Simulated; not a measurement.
## 2H-WS2 bilayer, 2H (AA'): gap against displacement field D/eps0, fitted and tested on a withheld row

System: 2H-WS2 bilayer, 2H (AA'), 4 S and 2 W in the cell. Cell as run: a = 3.157, b = 3.157, c = 49.235 Å, angles 90.0, 90.0, 120.0°, 6 atoms. From the study “The 2H-WS2 bilayer (2H stacking) between two gates”.

Method: plane-wave DFT, PBE-D3(BJ), built-in PAW; response to a displacement field between two gates.

The smaller of the gaps on the path and on the k-mesh, counted as 0 under 0.03 eV.

The table, with one value held back:

```csv
displacement field D/eps0 (V/nm),gap (eV)
0,1.3524
0.54285,1.3503
1.0857,?
2.1714,1.3205
4.3428,1.2343
```

Q: What gap should the row at displacement field D/eps0 = 1.0857 V/nm hold? Fit a suitable law to the other rows.

**Law.** A field shifts band edges to first order where they sit on different layers and to second order through mixing, so the gap is fitted as a parabola in the field. In symbols, E_g = c0 + c1 D + c2 D², with gap in eV.

**Fit.** Least squares on 4 rows gives c0 = 1.35272, c1 = -0.0022014 and c2 = -0.0057742.

```csv
displacement field D/eps0 (V/nm),computed,fit,computed − fit
0,1.3524,1.35272,-0.00032
0.54285,1.3503,1.34982,0.00048
2.1714,1.3205,1.32071,-0.00021
4.3428,1.2343,1.23426,0.00004
```

The linear term is -0.0022 eV per V/nm and the quadratic one -0.00577 eV per (V/nm)².

**Prediction.** At displacement field D/eps0 = 1.0857 V/nm the law predicts 1.34352 eV. The computed value is 1.3442 eV, 0.00068 above the prediction (0.1 % of it). The row lies between fitted rows, so this is an interpolation.

Wall times in the study that this comes from, which may hold more runs than are used here (PBE-D3(BJ), WS2, 6 atoms, k-mesh 30×30×1, cutoff 420 eV), all on 4 threads of Arm Neoverse V2, shared host:

| run | runs | wall time |
| --- | --- | --- |
| SCF, bands and DOS | 3 | 76 to 79 s each |
| SCF and bands | 2 | 70 to 72 s each |

[Logs are printed without paths, hosts, clocks, repeated set-up lines and the standing remarks that a program may print on its own settings, such as how far it seeks lower states.]

[Hosts, paths, dates, database ids (printed as entryN), source tags and the programs' standing remarks are cut or masked in the printed files.]

[Maps of the electrostatic potential energy from the program leave out the sawtooth potential of an applied field or a dipole correction, so their vacuum need not be flat; planar profiles and work functions include it.]
